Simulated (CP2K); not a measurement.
Two runs for the C K edge of guanidine. Run A: CP2K XAS_TDP, all-electron GAPW, PBEh(45%), aug-cc-pVDZ, TDA, no relativity. Run B differs in one setting.

First lines with a strength over 0.0015. A:

| atom | energy (eV) | states | strength, one atom |
| --- | --- | --- | --- |
| C2 (bonded to 3 N) | 283.86 | 1 | 0.0750 |
|  | 287.74 | 1 | 0.0057 |
|  | 288.28 | 1 | 0.0036 |
|  | 288.42 | 1 | 0.0029 |
|  | 288.76 | 1 | 0.0077 |

B:

| atom | energy (eV) | states | strength, one atom |
| --- | --- | --- | --- |
| C2 (bonded to 3 N) | 285.82 | 1 | 0.0783 |
|  | 289.82 | 1 | 0.0019 |
|  | 289.99 | 1 | 0.0071 |
|  | 290.55 | 1 | 0.0044 |
|  | 290.69 | 1 | 0.0032 |

Question: Which was it: the functional, scalar relativity switched on, the basis, GW2X switched on?

The functional (functional from PBEh(45%) to BHandHLYP; the lines alone don't name the new value). A functional moves all lines by electronvolts and changes their spacings and strengths. Against PBEh(45%) in aug-cc-pVDZ, the leading line moves by +1.96 eV, to 285.82 eV; the strength of C2's goes from 0.0750 to 0.0783. The next line of C2 over the strength cut lies 4.00 eV higher, against 3.88.

Measured cost of the runs behind these results (CP2K, core-level spectrum, CH5N3, 9 atoms, basis aug-cc-pVDZ), all on 2 threads of Arm Neoverse V2, shared host:

| level | wall time |
| --- | --- |
| PBEh(45%), all-electron | 37 s |
| BHandHLYP, all-electron | 35 s |

[Hosts, paths, dates, database ids (printed as entryN), source tags and the programs' standing remarks are cut or masked in the printed files.]
